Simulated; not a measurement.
# Ir(111) / 1 layer Rh(111) / Ir(111): conductance against the plane-wave cutoff

A convergence study of Ir(111) / 1 layer Rh(111) / Ir(111) over the plane-wave cutoff.

Main program and level: unnamed code; plane-wave DFT, PBE, PAW files; ballistic transport by layer matching (Landauer), zero bias.

## (1) The starting structure

The cell holds 9 atoms: 8 Ir and 1 Rh. Its edges and angles: a = 2.715 Å, b = 2.715 Å, c = 19.888 Å, α = 90.0°, β = 90.0°, γ = 120.0°. It derives from Ir and Rh. Regions: lead, 8 atoms (8 Ir); films, 1 atom (1 Rh). The structure is stacked along c, and the current runs across the ab planes.

## (2) Rung 1

This rung of a ladder sets the plane-wave cutoff to 150 eV, coarser than advised. Energies from -0.27 to 0.27 eV in steps of 0.036 eV cover the slope of the Fermi function at 300 K, so the program can form a conductance.

Input file input.yaml:

```yaml
crystal:
  lattice:
    - [2.7148657757, 0.0, 0.0]
    - [-1.3574328878, 2.3511427296, 0.0]
    - [0.0, 0.0, 19.8878267374]
  atoms:
    - { symbol: Ir, position: [0.0, 0.0, 0.0557295338] }
    - { symbol: Ir, position: [0.3333333333, 0.6666666667, 0.1671886013] }
    - { symbol: Ir, position: [0.6666666667, 0.3333333333, 0.2786476688] }
    - { symbol: Ir, position: [0.0, 0.0, 0.3901067364] }
    - { symbol: Rh, position: [0.3333333333, 0.6666666667, 0.5] }
    - { symbol: Ir, position: [0.6666666667, 0.3333333333, 0.6098932636] }
    - { symbol: Ir, position: [0.0, 0.0, 0.7213523312] }
    - { symbol: Ir, position: [0.3333333333, 0.6666666667, 0.8328113987] }
    - { symbol: Ir, position: [0.6666666667, 0.3333333333, 0.9442704662] }
kpoints:
  mp_grid: { grid: [13, 13, 2] }
hamiltonian:
  xc: pbe
scf:
  occupations: { method: fermi_dirac, width: 0.1 }
output:
  transmission:
    leads: [[0, 1]]
    kmesh: [20, 20]
    e_range: [-0.27, 0.27]
    de: 0.036
basis:
  ecutwfc: 150
```

Run with:

```bash
$ dft run input.yaml --threads 4 --pin off --max-ram 8192MiB --backend cpu --events-out ev --progress --plain --runs-dir out
```

Numbers of over 12 decimals in the logs are rounded to 6 here.

Log:

```text
Warning: basis.ecutwfc = 150 eV is below the records' recommended 420 eV, and the density's cutoff is lower with it unless basis.ecutrho_ratio is high enough to keep the records' density cutoff: compare with a run at a higher cutoff
Warning: basis.ecutrho_ratio 4 (ecutrho = 600 eV, dense FFT grid 12×12×80): the grid does not resolve the core-correction charge of Ir (measure 0.70 e/Å^2.5); warned from 0.08. The energy and each atom's force then go with where the atoms sit on the grid: [figures from the program's tests cut] If this deck is also warned that a cutoff or its ratio is below what is recommended, mend that before anything below. First try basis.xc_grid, which is 1 on this run (the dense grid itself), where it is not refused (2, then 3). Above 1 the core-correction charge is laid on the exchange–correlation grid, and this warning is never given, whether or not the level is enough: [rest of the remark cut]
Engine: dft, aarch64-unknown-linux-gnu
Pseudopotentials: kind: paw
Pseudopotential: Ir, paw, valence charge 17, recommended cutoff 420 eV (normal), Ir.paw
Pseudopotential: Rh, paw, valence charge 17, recommended cutoff 420 eV (normal), Rh.paw
Functional definition: PBE
  parameter kappa = 0.804
  parameter beta = 0.066725
  exchange = pbe_x(kappa = kappa, mu = beta*pi^2/3)
  correlation = pbe_c(beta = beta)
Crystal: 9 atoms, lattice volume = 126.945 Å³
Basis set: ecut = 150 eV, 537 PW (Γ)
Bands: 92, of which v1, the nominal top of the filled ones, is band 77 counted from 1 (76 counted from 0)
Symmetry: 12 space group operations
Space group: P-3m1 (ITA 164), of the structure as read, at distance tolerance 5.0e-5 Å
k-points: 42 of 338
Non-local potential: Ir, projectors of the file, l = 0: 3, l = 1: 2, l = 2: 2, l = 3: 1
Non-local potential: Rh, projectors of the file, l = 0: 3, l = 1: 2, l = 2: 2, l = 3: 1
PAW form: soft (Blöchl's): semilocal exchange-correlation on the pseudo side does not see the compensation charge
PAW one-centre angular grid: Ir, 590 points (default); XC on 64 Gauss nodes
PAW one-centre angular grid: Rh, 590 points (default); XC on 64 Gauss nodes
Initial density: superposition of atomic densities (neutral atoms: chi_scale 0, normalization atom), corrected by the library's trained network
Initial wavefunctions: pseudopotential atomic-orbital guess
Functional: x = pbe(κ = 0.804, μ = 0.219515), c = pbe(β = 0.066725)
SCF iter   1: F=—  HF=-101558.244078 eV  |F-HF|=—  |Δ(HF+E_count)|=         —  Δρ=4.11e-1  dr2=1.49e2  ethr=1.77e-3  ⟨swp⟩=5.2  Hψ=12118  notcnv=0  defer=6
preconditioner: auto → Kerker (q_TF=auto, 2.815 Å⁻¹)  [metal: Δε(μ)=0.012 eV  Ē_g=8.566 eV  σ=0.100 eV  W_gap=0.03  n_scr=46 (ndim 8)  ℏωp=29.7 eV  f_vac=0.000  D(μ)=7.47/eV (n_scr^D=86)]
SCF iter   2: F=—  HF=-101510.888846 eV  |F-HF|=—  |Δ(HF+E_count)|=    4.74e1  Δρ=2.44e-1  dr2=5.80e1  ethr=1.77e-3  ⟨swp⟩=2.1  Hψ=8243  notcnv=0  defer=78
SCF iter   3: F=—  HF=-101486.352959 eV  |F-HF|=—  |Δ(HF+E_count)|=    2.45e1  Δρ=1.63e-2  dr2=1.31e0  ethr=1.77e-3  ⟨swp⟩=3.0  Hψ=9318  notcnv=0  defer=85
SCF iter   4: F=—  HF=-101486.453998 eV  |F-HF|=—  |Δ(HF+E_count)|=   1.01e-1  Δρ=4.12e-3  dr2=2.06e-1  ethr=8.57e-4  ⟨swp⟩=1.4  Hψ=4439  notcnv=0  defer=82
SCF iter   5: F=—  HF=-101486.450252 eV  |F-HF|=—  |Δ(HF+E_count)|=   3.75e-3  Δρ=1.48e-3  dr2=4.13e-2  ethr=1.35e-4  ⟨swp⟩=1.0  Hψ=3769  notcnv=0  defer=82
SCF iter   6: F=—  HF=-101486.449655 eV  |F-HF|=—  |Δ(HF+E_count)|=   5.97e-4  Δρ=4.23e-4  dr2=1.81e-3  ethr=2.70e-5  ⟨swp⟩=1.0  Hψ=3769  notcnv=0  defer=82
SCF iter   7: F=—  HF=-101486.449602 eV  |F-HF|=—  |Δ(HF+E_count)|=   5.25e-5  Δρ=8.37e-5  dr2=2.31e-5  ethr=1.18e-6  ⟨swp⟩=1.0  Hψ=3772  notcnv=0  defer=82
SCF iter   8: F=—  HF=-101486.449592 eV  |F-HF|=—  |Δ(HF+E_count)|=   1.05e-5  Δρ=2.31e-5  dr2=1.03e-6  ethr=1.51e-8  ⟨swp⟩=1.8  Hψ=4157  notcnv=0  defer=82
SCF iter   9: F=—  HF=-101486.449592 eV  |F-HF|=—  |Δ(HF+E_count)|=   3.99e-9  Δρ=8.02e-6  dr2=2.25e-7  ethr=6.54e-11  ⟨swp⟩=7.0  Hψ=9108  notcnv=0
SCF iter  10: F=-101486.449592 eV  HF=-101486.449592 eV  |F-HF|=7.29e-9  |Δ(HF+E_count)|=   1.71e-8  Δρ=1.45e-6  dr2=8.52e-9  ethr=6.54e-11  ⟨swp⟩=2.0  Hψ=6999  notcnv=0
SCF 1 converged in 10 iterations: F = -101486.449592 eV  dr2 = 8.52e-9
  greatest PAW one-centre occupation: 1.407 electrons in one spin orbital (limit 2), on the Ir atom at site 5 (counted from 0), in its partial waves of l = 1
transmission: 163 of 1628 steps passed
transmission: 327 of 1628 steps passed
[...]
transmission: 1628 of 1628 steps passed
SCF converged after 10 iterations
Free energy (F): -101486.449592 eV
Harris-Foulkes:  -101486.449592 eV  (|F-HF|=7.29e-9)
Internal energy: -101486.141304 eV  (E = F + TS)
E sigma→0 (E₀):  -101486.295448 eV
Entropy (-TS):   -0.308288 eV (-34.254 meV/atom)
Fermi energy:    26.414229 eV
--- Per-component energies (eV) ---
  E_band       = -1028.506204
  E_kinetic    = 5649.400753
  E_local      = -8889.676247  (includes V_loc(G=0)·N_el)
  E_nonlocal   = 447.989911
  E_hartree    = 3105.438798
  E_xc         = -2390.425233
  E_vxc        = -2724.830213  (∫ρ·V_xc dr)
  E_paw        = -77026.571016  (= ΣΔE_a)
  E_vpaw       = -1722.339974  (= ΣTr[D̂ρ^β])
  E_aug_tail   = 0.071844  (compensation charges beyond the density's cutoff)
  E_ewald      = -22382.370115
  E_smearing   = -0.308288  (= −TS)
  E_closure    = -0.000000  (closes the sum)
  Σ components = -101486.449592   (vs F -101486.449592, Δ=0.00e0)
--- Band table (eV; the first three rows and the last of 42) ---
  k-point 0: bands = [... 73 lower, 24.2224, 25.1337, 25.1337, 25.1604, 25.1604, 25.2276, 25.2276, 26.0830, ... 11 higher]
  k-point 1: bands = [... 73 lower, 24.9863, 25.1083, 25.1083, 25.1167, 25.1527, 25.1527, 25.2073, 25.2073, ... 11 higher]
  k-point 2: bands = [... 73 lower, 24.9001, 24.9440, 25.1195, 25.2273, 25.2887, 25.3582, 25.3701, 25.4877, ... 11 higher]
  k-point 41: bands = [... 73 lower, 26.3145, 27.1709, 27.2136, 27.3195, 27.4886, 27.4987, 27.5675, 27.6360, ... 11 higher]
--- Transmission ---
  basis      : 19 plane waves across, 37 finite elements along
  points     : 44, standing for a mesh of 20 x 20
  filling    : by the input's occupations and mesh, since the crystals that have channels conduct as metals do. If one of these is a semiconductor, that mesh has misplaced its level
  energies   : 16 from -0.270000 to 0.270000 eV about the Fermi level, 0.036000 eV apart; the leads are filled to 0.000000 eV, and channels, transmission and decay are at 0.018000 eV
  crystal 0  : Ir1, at the sites [0, 1], period 2.2167 Å, over 17.73 Å; its Hamiltonian steps by up to 3.8 meV
    offset         : up to 0.0000 Å between an atom of the period and one for which it stands
    filled         : the energies don't show the level at which it is neutral, so that its conductances can be far off (widen output.transmission.e_range or lay more layers, and without a second SCF fill by fermi_dirac at their temperature on more k-points)
    channels       : 6.825000e-1 a spin
    conductance    : 8.2418e14 S/m² at 300 K; may be off by some 0.0 % by where its bands' edges are placed, 9.0 % from the k-mesh
    slowest decay  : 0.0775 /Å at (0.0500, 0.0500)
  junction   : crystal 0 to crystal 0, 0.70 to 18.37 Å
    transmission   : 5.741825e-1 a spin
    conductance    : 7.0324e14 S/m² at 300 K (6.4157e14 on every other point, 7.0184e14 on every other energy)
    error estimate : 0.2 % from the energy spacing and 5.6 % from band edges of the leads and from resonances (wavevectors taken as independent; lower de), 8.1 % from the k-mesh, 0.3 % from the steps of its leads' Hamiltonians or their offsets (lay more layers)
    resistance     : 2.0861e-4 Ω µm² beyond half of each lead's own
```

Wall time 4.2 s (4 threads of Arm Neoverse V2, shared host); peak memory 0.42 GiB; 15 s of CPU time.

The column dr2 measures how far the density is from self-consistency, as an energy; F and HF (Harris–Foulkes) agree once it is small.

The run finished; it serves as a test, and its numbers are not taken as the result.

## (3) Rung 2

This rung of a ladder sets the plane-wave cutoff to 200 eV, coarser than advised.

Edit input.yaml of step 2 so:

```diff
@@ -28,2 +28,2 @@
 basis:
-  ecutwfc: 150
+  ecutwfc: 200
```

Log:

```text
[...]
Crystal: 9 atoms, lattice volume = 126.945 Å³
Basis set: ecut = 200 eV, 831 PW (Γ)
Bands: 92, of which v1, the nominal top of the filled ones, is band 77 counted from 1 (76 counted from 0)
Symmetry: 12 space group operations
[...]
k-points: 42 of 338
[...]
SCF iter   1: F=—  HF=-101800.893601 eV  |F-HF|=—  |Δ(HF+E_count)|=         —  Δρ=1.57e-1  dr2=1.65e1  ethr=1.77e-3  ⟨swp⟩=5.3  Hψ=11503  notcnv=0  defer=2
[...]
SCF iter   9: F=-101793.403484 eV  HF=-101793.403484 eV  |F-HF|=7.65e-9  |Δ(HF+E_count)|=   8.54e-9  Δρ=6.44e-6  dr2=1.61e-8  ethr=6.54e-11  ⟨swp⟩=5.6  Hψ=8004  notcnv=0
SCF 1 converged in 9 iterations: F = -101793.403484 eV  dr2 = 1.61e-8
[...]
transmission: 120 of 1188 steps passed
transmission: 240 of 1188 steps passed
[...]
transmission: 1188 of 1188 steps passed
SCF converged after 9 iterations
Free energy (F): -101793.403484 eV
[...]
Internal energy: -101793.093139 eV  (E = F + TS)
E sigma→0 (E₀):  -101793.248312 eV
Entropy (-TS):   -0.310346 eV (-34.483 meV/atom)
Fermi energy:    25.396305 eV
[...]
--- Band table (eV; the first three rows and the last of 42) ---
  k-point 0: bands = [... 73 lower, 24.1705, 24.2311, 24.2311, 24.3088, 24.3088, 24.6488, 24.8857, 24.8857, ... 11 higher]
  k-point 1: bands = [... 73 lower, 24.1336, 24.1336, 24.5002, 24.5002, 24.6329, 24.6329, 24.7427, 24.7427, ... 11 higher]
  k-point 2: bands = [... 73 lower, 23.9624, 23.9666, 24.0972, 24.2284, 24.3343, 24.5654, 24.6527, 24.7720, ... 11 higher]
  k-point 41: bands = [... 73 lower, 25.1036, 25.5298, 25.6496, 25.6979, 25.7407, 25.9693, 25.9959, 26.2536, ... 11 higher]
--- Transmission ---
  basis      : 31 plane waves across, 27 finite elements along
  points     : 44, standing for a mesh of 20 x 20
[...]
channels       : 1.597500e0 a spin
[...]
slowest decay  : 0.1495 /Å at (0.3500, 0.3000)
  junction   : crystal 0 to crystal 0, 0.70 to 18.37 Å
    transmission   : 1.262730e0 a spin
[...]
resistance     : 1.5315e-4 Ω µm² beyond half of each lead's own
```

Wall time 7.1 s (4 threads); peak memory 0.47 GiB; 24 s of CPU time.

The run finished; it serves as a test, and its numbers are not taken as the result.

## (4) Rung 3

This rung of a ladder sets the plane-wave cutoff to 250 eV, coarser than advised.

Edit input.yaml of step 3 so:

```diff
@@ -28,2 +28,2 @@
 basis:
-  ecutwfc: 200
+  ecutwfc: 250
```

Log:

```text
[...]
Crystal: 9 atoms, lattice volume = 126.945 Å³
Basis set: ecut = 250 eV, 1179 PW (Γ)
Bands: 92, of which v1, the nominal top of the filled ones, is band 77 counted from 1 (76 counted from 0)
Symmetry: 12 space group operations
[...]
k-points: 42 of 338
[...]
SCF iter   1: F=—  HF=-101871.522077 eV  |F-HF|=—  |Δ(HF+E_count)|=         —  Δρ=4.36e-2  dr2=1.52e0  ethr=1.77e-3  ⟨swp⟩=5.1  Hψ=11515  notcnv=0  defer=11
[...]
SCF iter   8: F=-101871.161290 eV  HF=-101871.161290 eV  |F-HF|=8.16e-9  |Δ(HF+E_count)|=   1.79e-9  Δρ=2.49e-6  dr2=1.18e-8  ethr=6.01e-11  ⟨swp⟩=1.0  Hψ=7841  notcnv=0
SCF 1 converged in 8 iterations: F = -101871.161290 eV  dr2 = 1.18e-8
[...]
transmission: 146 of 1452 steps passed
transmission: 291 of 1452 steps passed
[...]
transmission: 1452 of 1452 steps passed
SCF converged after 8 iterations
Free energy (F): -101871.161290 eV
[...]
Internal energy: -101870.867088 eV  (E = F + TS)
E sigma→0 (E₀):  -101871.014189 eV
Entropy (-TS):   -0.294202 eV (-32.689 meV/atom)
Fermi energy:    25.467773 eV
[...]
--- Band table (eV; the first three rows and the last of 42) ---
  k-point 0: bands = [... 73 lower, 24.1868, 24.2304, 24.2304, 24.2805, 24.2805, 24.3232, 24.3232, 24.3688, ... 11 higher]
  k-point 1: bands = [... 73 lower, 24.1810, 24.1810, 24.2297, 24.2297, 24.2624, 24.2624, 24.5659, 24.5659, ... 11 higher]
  k-point 2: bands = [... 73 lower, 23.8397, 23.8945, 23.9475, 24.1956, 24.3082, 24.3783, 24.4578, 24.6707, ... 11 higher]
  k-point 41: bands = [... 73 lower, 25.3039, 25.7925, 25.9349, 25.9359, 25.9645, 26.1039, 26.1370, 26.4633, ... 11 higher]
--- Transmission ---
  basis      : 37 plane waves across, 33 finite elements along
  points     : 44, standing for a mesh of 20 x 20
[...]
filled         : 191.5 meV over the level at which it is neutral
    channels       : 1.625000e0 a spin
[...]
junction   : crystal 0 to crystal 0, 0.70 to 18.37 Å
    transmission   : 1.487307e0 a spin
[...]
resistance     : 4.5701e-5 Ω µm² beyond half of each lead's own
```

The job ended after 10 s (4 threads; peak memory 0.52 GiB).

The run finished; it serves as a test, and its numbers are not taken as the result.

## (5) Rung 4

This rung of a ladder sets the plane-wave cutoff to 300 eV, coarser than advised.

Edit input.yaml of step 4 so:

```diff
@@ -28,2 +28,2 @@
 basis:
-  ecutwfc: 250
+  ecutwfc: 300
```

Log:

```text
[...]
Crystal: 9 atoms, lattice volume = 126.945 Å³
Basis set: ecut = 300 eV, 1473 PW (Γ)
Bands: 92, of which v1, the nominal top of the filled ones, is band 77 counted from 1 (76 counted from 0)
Symmetry: 12 space group operations
[...]
k-points: 42 of 338
[...]
SCF iter   1: F=—  HF=-101883.984421 eV  |F-HF|=—  |Δ(HF+E_count)|=         —  Δρ=1.13e-2  dr2=8.14e-1  ethr=1.77e-3  ⟨swp⟩=5.2  Hψ=11938  notcnv=0  defer=30
[...]
SCF iter   8: F=-101883.981434 eV  HF=-101883.981434 eV  |F-HF|=3.94e-9  |Δ(HF+E_count)|=   3.78e-9  Δρ=9.45e-7  dr2=4.40e-9  ethr=4.47e-11  ⟨swp⟩=1.0  Hψ=7925  notcnv=0
SCF 1 converged in 8 iterations: F = -101883.981434 eV  dr2 = 4.40e-9
[...]
transmission: 156 of 1540 steps passed
transmission: 308 of 1540 steps passed
[...]
transmission: 1540 of 1540 steps passed
SCF converged after 8 iterations
Free energy (F): -101883.981434 eV
[...]
Internal energy: -101883.674513 eV  (E = F + TS)
E sigma→0 (E₀):  -101883.827974 eV
Entropy (-TS):   -0.306921 eV (-34.102 meV/atom)
Fermi energy:    25.438457 eV
[...]
--- Band table (eV; the first three rows and the last of 42) ---
  k-point 0: bands = [... 73 lower, 24.1293, 24.2296, 24.2296, 24.2368, 24.2665, 24.2665, 24.3166, 24.3166, ... 11 higher]
  k-point 1: bands = [... 73 lower, 24.1191, 24.1191, 24.1999, 24.1999, 24.2406, 24.2406, 24.6272, 24.6272, ... 11 higher]
  k-point 2: bands = [... 73 lower, 23.7469, 23.8614, 23.8848, 24.1317, 24.2633, 24.3376, 24.4116, 24.6876, ... 11 higher]
  k-point 41: bands = [... 73 lower, 25.2558, 25.7596, 25.9079, 25.9083, 25.9360, 26.0011, 26.0272, 26.3571, ... 11 higher]
--- Transmission ---
  basis      : 37 plane waves across, 35 finite elements along
  points     : 44, standing for a mesh of 20 x 20
[...]
filled         : 43.8 meV over the level at which it is neutral
    channels       : 1.475000e0 a spin
[...]
slowest decay  : 0.0244 /Å at (0.4000, 0.1500)
  junction   : crystal 0 to crystal 0, 0.70 to 18.37 Å
    transmission   : 1.397395e0 a spin
[...]
resistance     : 2.5956e-5 Ω µm² beyond half of each lead's own
```

Elapsed: 11 s, on 4 threads; peak memory 0.57 GiB; 38 s of CPU time.

The run finished; it serves as a test, and its numbers are not taken as the result.

## (6) Rung 5

This rung of a ladder sets the plane-wave cutoff to 360 eV, coarser than advised.

Edit input.yaml of step 5 so:

```diff
@@ -28,2 +28,2 @@
 basis:
-  ecutwfc: 300
+  ecutwfc: 360
```

Log:

```text
[...]
Crystal: 9 atoms, lattice volume = 126.945 Å³
Basis set: ecut = 360 eV, 1999 PW (Γ)
Bands: 92, of which v1, the nominal top of the filled ones, is band 77 counted from 1 (76 counted from 0)
Symmetry: 12 space group operations
[...]
k-points: 42 of 338
[...]
SCF iter   1: F=—  HF=-101885.411067 eV  |F-HF|=—  |Δ(HF+E_count)|=         —  Δρ=6.67e-3  dr2=8.19e-1  ethr=1.77e-3  ⟨swp⟩=5.3  Hψ=12251  notcnv=0  defer=41
[...]
SCF iter   7: F=-101885.416029 eV  HF=-101885.416029 eV  |F-HF|=3.40e-8  |Δ(HF+E_count)|=   5.85e-9  Δρ=3.33e-6  dr2=4.36e-8  ethr=6.54e-11  ⟨swp⟩=5.7  Hψ=7893  notcnv=0
SCF 1 converged in 7 iterations: F = -101885.416029 eV  dr2 = 4.36e-8
[...]
transmission: 160 of 1584 steps passed
transmission: 319 of 1584 steps passed
[...]
transmission: 1584 of 1584 steps passed
SCF converged after 7 iterations
Free energy (F): -101885.416029 eV
[...]
Internal energy: -101885.108321 eV  (E = F + TS)
E sigma→0 (E₀):  -101885.262175 eV
Entropy (-TS):   -0.307707 eV (-34.190 meV/atom)
Fermi energy:    25.441414 eV
[...]
--- Band table (eV; the first three rows and the last of 42) ---
  k-point 0: bands = [... 73 lower, 24.1456, 24.2198, 24.2266, 24.2266, 24.2841, 24.2841, 24.3123, 24.3123, ... 11 higher]
  k-point 1: bands = [... 73 lower, 24.1261, 24.1261, 24.2173, 24.2173, 24.2589, 24.2589, 24.6250, 24.6250, ... 11 higher]
  k-point 2: bands = [... 73 lower, 23.7479, 23.8762, 23.8852, 24.1490, 24.2811, 24.3535, 24.4280, 24.6892, ... 11 higher]
  k-point 41: bands = [... 73 lower, 25.2649, 25.7679, 25.9155, 25.9162, 25.9450, 26.0041, 26.0291, 26.3562, ... 11 higher]
--- Transmission ---
  basis      : 55 plane waves across, 36 finite elements along
  points     : 44, standing for a mesh of 20 x 20
[...]
filled         : 25.8 meV over the level at which it is neutral
    channels       : 1.445000e0 a spin
[...]
slowest decay  : 0.0758 /Å at (0.4000, 0.2000)
  junction   : crystal 0 to crystal 0, 0.70 to 18.37 Å
    transmission   : 1.394922e0 a spin
[...]
resistance     : 2.3956e-5 Ω µm² beyond half of each lead's own
```

Run time: 14 s. Hardware: 4 threads; peak memory 0.64 GiB; 50 s of CPU time.

The run finished; it serves as a test, and its numbers are not taken as the result.

(Continued in part 2 of 2.)

[Logs are printed without paths, hosts, clocks, repeated set-up lines and the standing remarks that a program may print on its own settings, such as how far it seeks lower states.]

[Hosts, paths, dates, database ids (printed as entryN), source tags and the programs' standing remarks are cut or masked in the printed files.]
